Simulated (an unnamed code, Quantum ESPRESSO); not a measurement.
# 1T-ZnCl2, 1 layer: capacitance across a vacuum gap, part 4 of 5

Aim: potential against charge for 1T-ZnCl2, 1 layer facing a metal electrode, and the capacitance that follows.

Quantum ESPRESSO 7.5; plane-wave DFT, LDA, GBRV ultrasoft pseudopotentials; geometry by the unnamed code with PAW datasets.

So far. Step 8 (SCF with pw.x: charge 0.0488 e): The electrode's potential over the Fermi level goes from 9.983 to 12.067 eV, the far face's from 7.901 to 7.905 eV. Step 8 (SCF with pw.x: charge 0.0488 e): Gauss's law asks for a slope of 180.95 q/A = 0.786 eV/Å in the gap; the run gives 0.787.

## Step 10: SCF with pw.x: between two electrodes with a field of -0.004 Ry/bohr

bc2 puts electrodes at both ends of the cell; esm_efield times the cell length sets the bias between them, and the slab stays neutral.

bc2.in

```
&control
  prefix = 'bc2'
  outdir = './out'
  pseudo_dir = './pseudo'
  calculation = 'scf'
  tprnfor = .true.
/
&system
  ibrav = 0
  nat = 3
  ntyp = 2
  ecutwfc = 40
  ecutrho = 200
  occupations = 'smearing'
  smearing = 'fd'
  degauss = 0.004
  assume_isolated = 'esm'
  esm_bc = 'bc2'
  esm_efield = -0.004
/
&electrons
  conv_thr = 1e-07
  mixing_beta = 0.4
  electron_maxstep = 120
  mixing_mode = 'local-TF'
/
ATOMIC_SPECIES
  Cl  35.4500  cl_lda_v1.4.uspp.F.UPF
  Zn  65.3800  zn_lda_v1.uspp.F.UPF
CELL_PARAMETERS angstrom
  3.60078409367048 0.00000000000000 0.00000000000000
  -1.80039204683524 3.11837049866156 -0.00000000000000
  0.00000000000000 -0.00000000000000 18.61184287760000
ATOMIC_POSITIONS crystal
  Cl  0.666666666667 0.333333333333 -0.073503814068
  Zn  0.000000000000 -0.000000000000 0.000000585464
  Cl  0.333333333333 0.666666666667 0.073503814068
K_POINTS automatic
  36 36 1 0 0 0
```

The run is started by

```bash
OMP_NUM_THREADS=1 mpirun -n 4 pw.x -nk 4 -in bc2.in > bc2.out
```

Log:

```text
[banner, memory and clock lines left out]
Program PWSCF v.7.5 starts
[citation notice left out]

[...]
Message from routine setup:
[...]
bravais-lattice index     =            0
     lattice parameter (alat)  =       6.8045  a.u.
     unit-cell volume          =    1410.2976 (a.u.)^3
     number of atoms/cell      =            3
     number of atomic types    =            2
     number of electrons       =        34.00
     number of Kohn-Sham states=           21
     kinetic-energy cutoff     =      40.0000  Ry
     charge density cutoff     =     200.0000  Ry
     scf convergence threshold =      1.0E-07
     mixing beta               =       0.4000
     number of iterations used =            8  local-TF  mixing
     Exchange-correlation= SLA  PZ   NOGX NOGC
                           (   1   1   0   0   0   0   0)

     Effective Screening Medium Method
     Boundary Conditions: Metal-Slab-Metal
     total charge in unit cell        =   0.0000
     field strength                   =  -0.0040 Ry/a.u.
     grid points for fit at edges     =        4

[...]
PseudoPot. # 1 for Cl read from file:
     ./pseudo/cl_lda_v1.4.uspp.F.UPF
     Pseudo is Ultrasoft + core correction, Zval =  7.0
     Generated by new atomic code, or converted to UPF format
     Using radial grid of  909 points,  6 beta functions with:
                l(1) =   0
                l(2) =   0
                l(3) =   1
                l(4) =   1
                l(5) =   2
                l(6) =   2
     Q(r) pseudized with  8 coefficients,  rinner =    1.300   1.300   1.300
                                                       1.300   1.300

     PseudoPot. # 2 for Zn read from file:
     ./pseudo/zn_lda_v1.uspp.F.UPF
     Pseudo is Ultrasoft, Zval = 20.0
     Generated by new atomic code, or converted to UPF format
     Using radial grid of  943 points,  6 beta functions with:
                l(1) =   0
                l(2) =   0
                l(3) =   1
                l(4) =   1
                l(5) =   2
                l(6) =   2
     Q(r) pseudized with  8 coefficients,  rinner =    1.100   1.100   1.100
                                                       1.100   1.100

     atomic species   valence    mass     pseudopotential
     Cl                7.00    35.45000     Cl( 1.00)
     Zn               20.00    65.38000     Zn( 1.00)

      6 Sym. Ops. (no inversion) found

[...]
number of k points=   127  Fermi-Dirac smearing, width (Ry)=  0.0040

     Number of k-points >= 100: set verbosity='high' to print them.

     Dense  grid:    67527 G-vectors     FFT dimensions: (  32,  32, 160)

     Smooth grid:    48363 G-vectors     FFT dimensions: (  27,  27, 144)

     Initial potential from superposition of free atoms

     starting charge      33.9999, renormalised to      34.0000

     negative rho (up, down):  3.014E-02 0.000E+00
     Starting wfcs are   21 randomized atomic wfcs

     Self-consistent Calculation

     iteration #  1     ecut=    40.00 Ry     beta= 0.40
     Davidson diagonalization with overlap
     ethr =  1.00E-02,  avg # of iterations =  7.1

     Threshold (ethr) on eigenvalues was too large:
     Diagonalizing with lowered threshold

     Davidson diagonalization with overlap
     c_bands:  1 eigenvalues not converged
     c_bands:  1 eigenvalues not converged
     c_bands:  1 eigenvalues not converged
     c_bands:  1 eigenvalues not converged
     ethr =  3.89E-04,  avg # of iterations =  8.3

     negative rho (up, down):  3.163E-02 0.000E+00

     total energy              =    -528.03349766 Ry
     estimated scf accuracy    <       0.12278516 Ry

     iteration #  2     ecut=    40.00 Ry     beta= 0.40
[...]
negative rho (up, down):  3.539E-02 0.000E+00

[...]
total energy              =    -528.00118702 Ry
     estimated scf accuracy    <       0.07025041 Ry

     iteration #  3     ecut=    40.00 Ry     beta= 0.40
[...]
c_bands:  1 eigenvalues not converged
     c_bands:  1 eigenvalues not converged
     c_bands:  1 eigenvalues not converged
     c_bands:  1 eigenvalues not converged
     c_bands:  1 eigenvalues not converged
[...]
negative rho (up, down):  3.329E-02 0.000E+00

[...]
total energy              =    -528.03751927 Ry
     estimated scf accuracy    <       0.01334885 Ry

     iteration #  4     ecut=    40.00 Ry     beta= 0.40
[...]
c_bands:  1 eigenvalues not converged
     c_bands:  2 eigenvalues not converged
     c_bands:  2 eigenvalues not converged
     c_bands:  2 eigenvalues not converged
     c_bands:  2 eigenvalues not converged
     c_bands:  1 eigenvalues not converged
     c_bands:  2 eigenvalues not converged
     c_bands:  1 eigenvalues not converged
     c_bands:  3 eigenvalues not converged
     c_bands:  1 eigenvalues not converged
     c_bands:  2 eigenvalues not converged
     c_bands:  1 eigenvalues not converged
     c_bands:  1 eigenvalues not converged
     c_bands:  1 eigenvalues not converged
     c_bands:  1 eigenvalues not converged
     c_bands:  2 eigenvalues not converged
     c_bands:  2 eigenvalues not converged
     c_bands:  2 eigenvalues not converged
     c_bands:  2 eigenvalues not converged
     c_bands:  3 eigenvalues not converged
     c_bands:  1 eigenvalues not converged
     c_bands:  3 eigenvalues not converged
     c_bands:  2 eigenvalues not converged
     c_bands:  2 eigenvalues not converged
     c_bands:  2 eigenvalues not converged
     c_bands:  2 eigenvalues not converged
     c_bands:  2 eigenvalues not converged
     c_bands:  2 eigenvalues not converged
[...]
negative rho (up, down):  3.239E-02 0.000E+00

[...]
total energy              =    -528.04131384 Ry
     estimated scf accuracy    <       0.00471365 Ry

     iteration #  5     ecut=    40.00 Ry     beta= 0.40
[...]
c_bands:  2 eigenvalues not converged
     c_bands:  2 eigenvalues not converged
     c_bands:  2 eigenvalues not converged
     c_bands:  2 eigenvalues not converged
     c_bands:  3 eigenvalues not converged
     c_bands:  3 eigenvalues not converged
     c_bands:  3 eigenvalues not converged
     c_bands:  2 eigenvalues not converged
     c_bands:  2 eigenvalues not converged
     c_bands:  2 eigenvalues not converged
     c_bands:  2 eigenvalues not converged
     c_bands:  1 eigenvalues not converged
     c_bands:  2 eigenvalues not converged
     c_bands:  2 eigenvalues not converged
     c_bands:  2 eigenvalues not converged
     c_bands:  2 eigenvalues not converged
     c_bands:  2 eigenvalues not converged
     c_bands:  2 eigenvalues not converged
     c_bands:  2 eigenvalues not converged
     c_bands:  3 eigenvalues not converged
     c_bands:  3 eigenvalues not converged
     c_bands:  2 eigenvalues not converged
     c_bands:  2 eigenvalues not converged
     c_bands:  2 eigenvalues not converged
     c_bands:  2 eigenvalues not converged
     c_bands:  2 eigenvalues not converged
     c_bands:  2 eigenvalues not converged
[...]
negative rho (up, down):  3.270E-02 0.000E+00

[...]
total energy              =    -528.04290356 Ry
     estimated scf accuracy    <       0.00085167 Ry

     iteration #  6     ecut=    40.00 Ry     beta= 0.40
[...]
c_bands:  2 eigenvalues not converged
     c_bands:  2 eigenvalues not converged
     c_bands:  2 eigenvalues not converged
     c_bands:  2 eigenvalues not converged
     c_bands:  3 eigenvalues not converged
     c_bands:  2 eigenvalues not converged
     c_bands:  3 eigenvalues not converged
     c_bands:  3 eigenvalues not converged
     c_bands:  2 eigenvalues not converged
     c_bands:  2 eigenvalues not converged
     c_bands:  1 eigenvalues not converged
     c_bands:  2 eigenvalues not converged
     c_bands:  2 eigenvalues not converged
     c_bands:  2 eigenvalues not converged
     c_bands:  1 eigenvalues not converged
     c_bands:  2 eigenvalues not converged
     c_bands:  1 eigenvalues not converged
     c_bands:  2 eigenvalues not converged
     c_bands:  2 eigenvalues not converged
     c_bands:  2 eigenvalues not converged
     c_bands:  2 eigenvalues not converged
     c_bands:  3 eigenvalues not converged
     c_bands:  3 eigenvalues not converged
     c_bands:  3 eigenvalues not converged
     c_bands:  2 eigenvalues not converged
     c_bands:  2 eigenvalues not converged
     c_bands:  1 eigenvalues not converged
     c_bands:  2 eigenvalues not converged
     c_bands:  2 eigenvalues not converged
     c_bands:  2 eigenvalues not converged
[...]
negative rho (up, down):  3.329E-02 0.000E+00

[...]
total energy              =    -528.04332352 Ry
     estimated scf accuracy    <       0.00045349 Ry

[...]
iteration # 17     ecut=    40.00 Ry     beta= 0.40
[...]
c_bands:  2 eigenvalues not converged
[...]
negative rho (up, down):  2.931E-02 0.000E+00

[...]
total energy              =    -528.04376953 Ry
     estimated scf accuracy    <       0.00000110 Ry

     iteration # 18     ecut=    40.00 Ry     beta= 0.40
[...]
negative rho (up, down):  2.933E-02 0.000E+00

[...]
total energy              =    -528.04376983 Ry
     estimated scf accuracy    <       0.00000045 Ry

     iteration # 19     ecut=    40.00 Ry     beta= 0.40
[...]
negative rho (up, down):  2.931E-02 0.000E+00

[...]
total energy              =    -528.04377044 Ry
     estimated scf accuracy    <       0.00000066 Ry

     iteration # 20     ecut=    40.00 Ry     beta= 0.40
[...]
negative rho (up, down):  2.931E-02 0.000E+00

[...]
End of self-consistent calculation

     Number of k-points >= 100: set verbosity='high' to print the bands.

     the Fermi energy is    -6.7918 ev

!    total energy              =    -528.04376797 Ry
     estimated scf accuracy    <       0.00000006 Ry
     smearing contrib. (-TS)   =       0.00000000 Ry
     internal energy E=F+TS    =    -528.04376797 Ry

     The total energy is F=E-TS. E is the sum of the following terms:
     one-electron contribution =   -6040.67611723 Ry
     hartree contribution      =    3013.72812368 Ry
     xc contribution           =     -60.31242911 Ry
     ewald contribution        =    2559.21665469 Ry

     convergence has been achieved in  20 iterations

     negative rho (up, down):  2.931E-02 0.000E+00

     Forces acting on atoms (cartesian axes, Ry/au):

     atom    1 type  1   force =     0.00000000    0.00000000    0.01921761
     atom    2 type  2   force =     0.00000000    0.00000000    0.00207594
     atom    3 type  1   force =    -0.00000000    0.00000000   -0.02143423

     Total force =     0.028863     Total SCF correction =     0.000914

[...]
```

Read from the output:

```
Fermi energy                                                   : -6.792 eV
slope of the potential below                                   : 0.1309 eV/Å
vacuum line at the lower end of the cell, over the Fermi level : 4.878 eV
slope of the potential above                                   : 0.1309 eV/Å
vacuum line at the upper end of the cell, over the Fermi level : 6.792 eV
```

The potential energy, planar mean oscillates, so the rows of the table below give means over windows of 1 Å about each position, cut where the curve ends. Its maxima inside the range that stand out by 2 % of the span (Å: eV): -3.5: 5.61, -0.7: -3.32, 0.7: -3.27. Its minima: -1.4: -11.5, 0.0: -6.79, 1.4: -11.5.

Electrostatic potential energy of an electron; zero at the Fermi level, which the smearing puts inside the gap. The potential energy, planar mean by z; means over each step:

```csv
z (Å),"potential energy, planar mean (eV)"
-9,4.93
-8,5.05
-7,5.18
-6,5.31
-5,5.44
-4,5.56
-3,5.43
-2,-0.634
-1,-7.26
0,-5.77
1,-7.21
2,-0.524
3,5.71
4,6.09
5,6.23
6,6.36
7,6.49
8,6.62
9,6.73
```

The set field of -0.103 V/Å over 18.6 Å is a bias of 1.91 V; the two ends of the cell differ by 1.91 eV. The slope in the vacuum is 0.131 eV/Å in size, more than the set field, because the slab carries little of the drop.

(Continued in part 5 of 5.)

[Logs are printed without paths, hosts, clocks, repeated set-up lines and the standing remarks that a program may print on its own settings, such as how far it seeks lower states.]

[Hosts, paths, dates, database ids (printed as entryN), source tags and the programs' standing remarks are cut or masked in the printed files.]

[Maps of the electrostatic potential energy from the unnamed code leave out the sawtooth potential of an applied field or a dipole correction, so their vacuum need not be flat; planar profiles and work functions include it.]
